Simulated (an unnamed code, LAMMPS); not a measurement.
# Molecular dynamics of a frame of liquid Li(F,Br) from 1000 K, run at 400 K (116 atoms), part 2 of 2

How do the atoms of a frame of liquid Li(F,Br) from 1000 K, run at 400 K (116 atoms) move, and what local order do they keep?

unnamed code; Kohn-Sham DFT, PBE, PAW (set soft_2), plane waves.

The cell: 58 Li, 22 F and 36 Br. The starting topology of bonds comes from the classical model. The cell was made at 1000 K but the dynamics is set to 400 K: the trajectory isn't one at 1000 K. The ion parameters were fitted for water, not for melts. Sampling is at Γ alone, for a cell whose shortest periodic width is 14 Å.

So far, density (g/cm³): step 5 (local order late in the run) 2.24.

## Step 6: Single point at the last frame

The last frame is solved once more, with the analyses that the dynamics left out.

Input file input.yaml:

```yaml
crystal:
  lattice:
    - [13.99184, 0.0, 0.0]
    - [0.0, 13.99184, 0.0]
    - [0.0, 0.0, 13.99184]
  atoms:
    - { symbol: Li, position: [0.14521, 0.96497, 0.53212] }
    - { symbol: Li, position: [0.69611, 0.45451, 0.21243] }
    - { symbol: Li, position: [0.85219, 0.8738, 0.97327] }
    - { symbol: Li, position: [0.89689, 0.67928, 0.53173] }
    - { symbol: Li, position: [0.6559, 0.73105, 0.14622] }
    - { symbol: Li, position: [0.42658, 0.73135, 0.14352] }
    - { symbol: Li, position: [0.66291, 0.68795, 0.49153] }
    - { symbol: Li, position: [0.86245, 0.3021, 0.04226] }
    - { symbol: Li, position: [0.3614, 0.32349, 0.90134] }
    - { symbol: Li, position: [0.44615, 0.36691, 0.59864] }
    - { symbol: Li, position: [0.05271, 0.06707, 0.81561] }
    - { symbol: Li, position: [0.51309, 0.87571, 0.26869] }
    - { symbol: Li, position: [0.98225, 0.11279, 0.64978] }
    - { symbol: Li, position: [0.25632, 0.24821, 0.64591] }
    - { symbol: Li, position: [0.9137, 0.26188, 0.8222] }
    - { symbol: Li, position: [0.73745, 0.24442, 0.21972] }
    - { symbol: Li, position: [0.25227, 0.66733, 0.20488] }
    - { symbol: Li, position: [0.3715, 0.93814, 0.69976] }
    - { symbol: Li, position: [0.12245, 0.29496, 0.8169] }
    - { symbol: Li, position: [0.47386, 0.2119, 0.03424] }
    - { symbol: Li, position: [0.05142, 0.71968, 0.41714] }
    - { symbol: Li, position: [0.70529, 0.27464, 0.9092] }
    - { symbol: Li, position: [0.26623, 0.66047, 0.73902] }
    - { symbol: Li, position: [0.63676, 0.32265, 0.4415] }
    - { symbol: Li, position: [0.26714, 0.56053, 0.56654] }
    - { symbol: Li, position: [0.30582, 0.3466, 0.46163] }
    - { symbol: Li, position: [0.33996, 0.33135, 0.09401] }
    - { symbol: Li, position: [0.40031, 0.13441, 0.57735] }
    - { symbol: Li, position: [0.20347, 0.8288, 0.87503] }
    - { symbol: Li, position: [0.15076, 0.99243, 0.29635] }
    - { symbol: Li, position: [0.24778, 0.43512, 0.70218] }
    - { symbol: Li, position: [0.62398, 0.19297, 0.62802] }
    - { symbol: Li, position: [0.05905, 0.30597, 0.36778] }
    - { symbol: Li, position: [0.80888, 0.89123, 0.48849] }
    - { symbol: Li, position: [0.99955, 0.51988, 0.50643] }
    - { symbol: Li, position: [0.28942, 0.86465, 0.41743] }
    - { symbol: Li, position: [0.78231, 0.17347, 0.50329] }
    - { symbol: Li, position: [0.8113, 0.1076, 0.94713] }
    - { symbol: Li, position: [0.40341, 0.92566, 0.02281] }
    - { symbol: Li, position: [0.15275, 0.06821, 0.09575] }
    - { symbol: Li, position: [0.9698, 0.86199, 0.74013] }
    - { symbol: Li, position: [0.80254, 0.46714, 0.54411] }
    - { symbol: Li, position: [0.92592, 0.37764, 0.23827] }
    - { symbol: Li, position: [0.64924, 0.07354, 0.44636] }
    - { symbol: Li, position: [0.85513, 0.53315, 0.84414] }
    - { symbol: Li, position: [0.80096, 0.74517, 0.35329] }
    - { symbol: Li, position: [0.06147, 0.55402, 0.28147] }
    - { symbol: Li, position: [0.96121, 0.04676, 0.10468] }
    - { symbol: Li, position: [0.09129, 0.6055, 0.77408] }
    - { symbol: Li, position: [0.09286, 0.87769, 0.12904] }
    - { symbol: Li, position: [0.37863, 0.1436, 0.30036] }
    - { symbol: Li, position: [0.25451, 0.65612, 0.98083] }
    - { symbol: Li, position: [0.74565, 0.99623, 0.671] }
    - { symbol: Li, position: [0.53554, 0.28333, 0.24409] }
    - { symbol: Li, position: [0.12453, 0.33998, 0.17695] }
    - { symbol: Li, position: [0.50933, 0.44781, 0.92337] }
    - { symbol: Li, position: [0.74365, 0.98913, 0.15667] }
    - { symbol: Li, position: [0.88224, 0.66536, 0.05401] }
    - { symbol: F, position: [0.2267, 0.31947, 0.74491] }
    - { symbol: F, position: [0.84251, 0.01503, 0.05693] }
    - { symbol: F, position: [0.01143, 0.60477, 0.41713] }
    - { symbol: F, position: [0.99027, 0.99714, 0.73421] }
    - { symbol: F, position: [0.43786, 0.34327, 0.00137] }
    - { symbol: F, position: [0.30639, 0.71687, 0.08762] }
    - { symbol: F, position: [0.64005, 0.18614, 0.49891] }
    - { symbol: F, position: [0.04532, 0.19009, 0.80128] }
    - { symbol: F, position: [0.35395, 0.24979, 0.56711] }
    - { symbol: F, position: [0.66227, 0.34043, 0.25257] }
    - { symbol: F, position: [0.19533, 0.56086, 0.69143] }
    - { symbol: F, position: [0.06657, 0.99166, 0.19386] }
    - { symbol: F, position: [0.35064, 0.45562, 0.60616] }
    - { symbol: F, position: [0.44153, 0.21784, 0.18291] }
    - { symbol: F, position: [0.18836, 0.93097, 0.40005] }
    - { symbol: F, position: [0.76711, 0.03021, 0.52572] }
    - { symbol: F, position: [0.05211, 0.39895, 0.2627] }
    - { symbol: F, position: [0.18674, 0.69877, 0.85026] }
    - { symbol: F, position: [0.83476, 0.25429, 0.91965] }
    - { symbol: F, position: [0.8897, 0.55158, 0.56738] }
    [... 32 atom lines left out ...]
    - { symbol: Br, position: [0.04663, 0.71797, 0.18799] }
    - { symbol: Br, position: [1.0e-05, 0.06175, 0.46206] }
    - { symbol: Br, position: [0.50581, 0.27201, 0.74777] }
    - { symbol: Br, position: [0.45318, 0.01846, 0.39613] }
    - { symbol: Br, position: [0.64152, 0.15151, 0.03452] }
    - { symbol: Br, position: [0.81277, 0.80692, 0.1469] }
kpoints:
  mp_grid: { grid: [1, 1, 1] }
hamiltonian:
  xc: pbe
scf:
  occupations: { method: fixed }
output:
  forces: true
  stress: true
  populations: true
  dos:
    method: { smearing: { sigma: 0.1 } }
    de: 0.1
    projected: { site_lists: { Br: [Br], F: [F], Li: [Li] } }
  eigenvalues: true
  write_density: true
  write_potential: true
  volumetric_format: npy
```

On the command line:

```console
> dft run input.yaml --threads 4 --pin off --max-ram 8192MiB --backend cpu --events-out ev --progress --plain --runs-dir out
```

It took 24 s on 4 threads of Intel Xeon 6975P-C (Granite Rapids), shared host; peak memory 3.4 GiB.

The program notes that the exchange-correlation potential is rough where the density is thin.

Read from the output:

```
free energy                                      : -130013.3945 eV
free energy per atom                             : -1120.8051 eV/atom
SCF cycles                                       : 9
pressure                                         : -0.9733 GPa
r.m.s. force component                           : 0.3554 eV/Å
longest force                                    : 2.174 eV/Å
Fermi energy                                     : 0.1304 eV
gap (highest filled to lowest empty level) : 3.351 eV
spilling of the projection                       : 0.006264
```

Neighbours are counted within 3.30 Å (Li-Br), 2.46 Å (Li-F), the cutoffs taken from the dynamics.

Length of the force by element and coordination:

```
element  coordination  atoms  mean length of the force (eV/Å)  spread   least   most
     Br           all     36                            0.524   0.263   0.129   1.42
     Br             3      8                            0.566   0.209   0.145  0.796
     Br             4     17                            0.608   0.268   0.337   1.42
     Br             5     11                            0.365   0.215   0.129  0.713
      F           all     22                            0.727   0.403  0.0892   2.17
      F             3     12                            0.809   0.433   0.387   2.17
      F             4     10                            0.627   0.337  0.0892   1.27
     Li           all     58                            0.494   0.195   0.180  0.942
     Li             3     16                            0.458   0.176   0.189  0.777
     Li             4     35                            0.511   0.198   0.215  0.942
     Li             5      7                            0.493   0.209   0.180  0.931
```

Löwdin charges by element and coordination (they lack the spilled electrons, 0.031 e an atom on average):

```
element  coordination  atoms  mean charge (e)  spread   least    most
     Br           all     36           -0.578  0.0163  -0.609  -0.551
     Br             3      8           -0.595  0.0092  -0.609  -0.582
     Br             4     17           -0.577  0.0148  -0.607  -0.556
     Br             5     11           -0.566  0.0101  -0.582  -0.551
      F           all     22           -0.769  0.0067  -0.782  -0.755
      F             3     12           -0.771  0.0068  -0.782  -0.760
      F             4     10           -0.766  0.0051  -0.773  -0.755
     Li           all     58            0.713   0.034   0.638   0.785
     Li             3     16            0.723  0.0403   0.660   0.785
     Li             4     35            0.709  0.0309   0.638   0.778
     Li             5      7            0.708  0.0284   0.660   0.762
```

Density of states as counts of states in windows of 1 eV (from the Fermi level), total and the larger projections:

```
from (eV)  to (eV)  total  Br p   F p  Li s  Br s
      -18      -15    0.0   0.0   0.0   0.0   0.0
      -15      -14    7.5   0.0   0.0   0.6   6.8
      -14      -13   38.8   0.0   0.0   3.2  35.5
      -13      -12   25.7   0.0   0.0   1.5  24.1
      -12       -6    0.0   0.0   0.0   0.0   0.0
       -6       -5    2.4   0.0   2.3   0.1   0.0
       -5       -4   53.3   2.1  49.0   1.4   0.1
       -4       -3   68.0   6.6  58.9   1.7   0.1
       -3       -2   66.4  48.8  13.5   3.3   0.2
       -2       -1  103.0  94.9   3.9   2.9   0.2
       -1        0   53.9  51.9   0.7   0.7   0.1
        0        1    0.9   0.9   0.0   0.0   0.0
        1        3    0.0   0.0   0.0   0.0   0.0
        3        4    2.5   0.1   0.0   1.8   0.4
        4        5   19.4   1.3   0.3  11.4   1.4
```

With fixed occupations the program's Fermi level is the highest filled level; weight inside the gap is the broadening of levels at its edges.

Between -26 and -18 eV lie 44 more states.

The stored curve holds about 464 of the 580 electrons; the rest, give or take the few that broadening carries across the Fermi level, lie in deeper levels below its range.

The levels nearest the highest filled one (over half full), pooled over k-points and spins:

```
level less the highest filled one (eV)  occupation
                                -0.425           2
                                -0.381           2
                                -0.264           2
                                -0.210           2
                                -0.191           2
                                     0           2
                                  3.35           0
                                  4.06           0
                                  4.34           0
                                  4.38           0
                                  4.54           0
                                  4.63           0
```

Electrostatic potential energy in the bc plane at fractional x = 0.053, with atoms of Li and F and Br within 0.2 Å of it. With pseudopotentials it is smooth inside the atoms' cores, unlike the true potential.

Ten even steps from '0' (-43 eV) to '9' (6 eV), each cell a mean:
```
899999998899999999999999999999999971002
899999999999999999999999999999999973114
988899999999999988899999999999999998888
864579766999999876789999999999999999999
852368201698899988899887789999999999999
987789645899999999999875689999999999999
999999999999999999999988889998999999999
999988999999999999999999999631379999999
999888999999999999999999998200038999999
999999999999999999999999998510169999999
999999999999988899998899999988899999999
988899999999988899987889999999999999999
853479999999999999988899998778899999999
975689999998889999999986687324789999999
999999999874358999999997787535889999999
999999999874358999998889999888999999999
999999999988887558986346899999999999999
999999999999983005985336898778999999999
379999999999997458998788983001699999963
159999999999999999999999971000488888851
799999998999999999999999986324788757887
999999731268999999999999999999998777899
999998300028999999999999999999999988899
899999620158999999999999999999999986447
```
Columns run along b (14.0 Å; values clipped at the 3rd and 97th percentile), rows up along c (14.0 Å). Atoms in or near the plane, at fractional coordinates: Li at (0.07, 0.82), Li at (0.72, 0.42), Li at (0.31, 0.37), Li at (0.55, 0.28), F at (0.19, 0.80), F at (0.99, 0.19), F at (0.40, 0.26), Br at (0.21, 0.05), Br at (0.75, 0.63), Br at (0.72, 0.19).

Valence density in the bc plane at fractional x = 0.053, with atoms of Li and F and Br within 0.2 Å of it. It is the smooth field of the valence electrons, not physical close to the nuclei.

Values in units of 1e0 e/Å³, 13 rows by 16 columns, each cell a mean:
```
0.3 0.0 0.1 0.2 0.1 0.0 0.0 0.1 0.0 0.0 0.0 0.0 0.0 0.1 0.9 1.0
0.2 0.2 0.2 0.3 0.0 0.1 0.3 0.5 0.1 0.0 0.0 0.0 0.0 0.0 0.2 0.3
0.9 2.4 2.5 4.9 0.2 0.1 0.3 0.4 0.1 0.2 0.1 0.0 0.0 0.0 0.0 0.1
0.3 0.1 0.2 0.3 0.0 0.0 0.0 0.0 0.0 0.1 0.1 0.3 0.3 0.1 0.0 0.2
0.0 0.0 0.0 0.0 0.0 0.0 0.0 0.0 0.0 0.0 0.2 0.9 0.9 0.3 0.0 0.0
0.1 0.1 0.0 0.0 0.1 0.3 0.3 0.1 0.0 0.0 0.1 0.5 0.6 0.1 0.0 0.0
0.6 0.6 0.1 0.0 0.1 0.3 0.2 0.1 0.1 0.2 0.1 0.1 0.0 0.0 0.0 0.1
0.4 0.5 0.1 0.0 0.5 0.5 0.0 0.0 0.1 1.2 0.6 3.0 0.3 0.0 0.0 0.1
0.0 0.0 0.0 0.0 1.2 1.3 0.4 0.1 0.3 0.3 0.1 0.1 0.0 0.0 0.0 0.0
0.4 0.0 0.0 0.0 0.0 0.8 6.4 0.8 1.4 1.3 0.2 0.6 0.3 0.0 0.0 0.4
3.1 0.1 0.0 0.1 0.0 0.1 0.4 0.1 0.0 0.1 0.6 0.8 0.8 0.1 0.1 3.4
0.2 0.1 0.4 0.8 0.4 0.0 0.0 0.0 0.0 0.0 0.2 0.5 0.3 0.1 0.2 0.2
0.1 0.1 0.6 0.9 0.7 0.1 0.0 0.0 0.0 0.0 0.0 0.0 0.0 0.1 0.4 0.5
```
Columns run along b (14.0 Å), rows up along c (14.0 Å). Atoms in or near the plane, at fractional coordinates: Li at (0.07, 0.82), Li at (0.72, 0.42), Li at (0.31, 0.37), Li at (0.55, 0.28), F at (0.19, 0.80), F at (0.99, 0.19), F at (0.40, 0.26), Br at (0.21, 0.05), Br at (0.75, 0.63), Br at (0.72, 0.19).

Mean Löwdin charges: Br -0.58, F -0.77, Li +0.71 e (they miss 0.63 % of the electrons, so they add up to more than the cell's charge). The largest share in the top eV of filled states is Br p (97 % of the projected weight), and in the lowest eV of empty states Li s (77 % of the projected weight).

A closer look about Li37, which has 5 bonded neighbours where the commonest count for Li is 4: 12 atoms, nearest first, numbered in the order of the input, with positions taken from that point.

```
 atom      x      y      z  distance (Å)  bonds  Löwdin charge (e)     Fx     Fy  Fz (eV/Å)
 Li37   0.00   0.00   0.00          0.00      5               0.69   0.30  -0.43      -0.15
  F65  -1.99   0.18  -0.06          2.00      4              -0.77   0.69   1.07      -0.06
  F74  -0.21  -2.00   0.31          2.04      4              -0.75  -0.28  -0.41       0.63
 Li44  -1.86  -1.40  -0.80          2.46      5               0.70  -0.27  -0.86       0.24
Br103   0.40   0.44   2.53          2.60      5              -0.56   0.11  -0.14       0.00
 Br99   1.27   2.04  -1.31          2.74      4              -0.56  -0.09   0.22       0.44
 Li32  -2.22   0.27   1.75          2.83      4               0.67  -0.20   0.26       0.19
Br101  -0.38  -1.21  -2.69          2.98      4              -0.56  -0.12  -0.14      -0.77
 Li24  -2.04   2.09  -0.86          3.04      3               0.70  -0.04  -0.26      -0.06
 Li53  -0.51  -2.48   2.35          3.45      4               0.71  -0.21   0.10      -0.46
Br112   3.05  -1.56  -0.58          3.47      3              -0.59   0.32  -0.08       0.68
 Li13   2.80  -0.85   2.05          3.57      3               0.72  -0.17  -0.39      -0.13
```

The column of bonds counts only the pairs Li-Br within 3.30 Å, Li-F within 2.46 Å; other neighbours, such as metal atoms beside each other in a compound, aren't counted, and periodic images can show an atom twice.

## Step 7: Results

| Item | Value |
| --- | --- |
| mean temperature, second half | 502.1 K |
| temperature swing, second half | 25.68 K |
| free energy per atom | -1120.8051 eV/atom |
| pressure | -0.9733 GPa |
| r.m.s. force component | 0.3554 eV/Å |
| gap (highest filled to lowest empty level) | 3.351 eV |
| wall time of the 3 DFT runs | 28 min |

What this shows: Over the second half of 204 fs the temperature averages 502 K with swings of 26 K r.m.s. The mean temperature of 502 K lies well off the 400 K of the input, so the thermostat hasn't yet brought the run to equilibrium. The count of bonds goes from 237 in the first frame to 223 in the last, by one set of cutoffs: 41 pairs passed out of them and 27 came within. The run spans 0.20 ps, too short for its means to be equilibrium values. By these cutoffs 47 % of Br atoms have 4, 55 % of F atoms have 3 and 60 % of Li atoms have 4 bonded neighbours. Between filled and empty levels lie 3.35 eV (at Γ alone); a semilocal functional tends to put such gaps too low. In a disordered cell it changes from sample to sample and from frame to frame.

What to keep in mind: The starting topology of bonds comes from the classical model; in DFT 41 of its 237 bonded pairs passed out of the cutoffs and 27 came within them. The pressure of a single frame lacks the kinetic term, about 0.29 GPa here.

[Logs are printed without paths, hosts, clocks, repeated set-up lines and the standing remarks that a program may print on its own settings, such as how far it seeks lower states.]

[Hosts, paths, dates, database ids (printed as entryN), source tags and the programs' standing remarks are cut or masked in the printed files.]
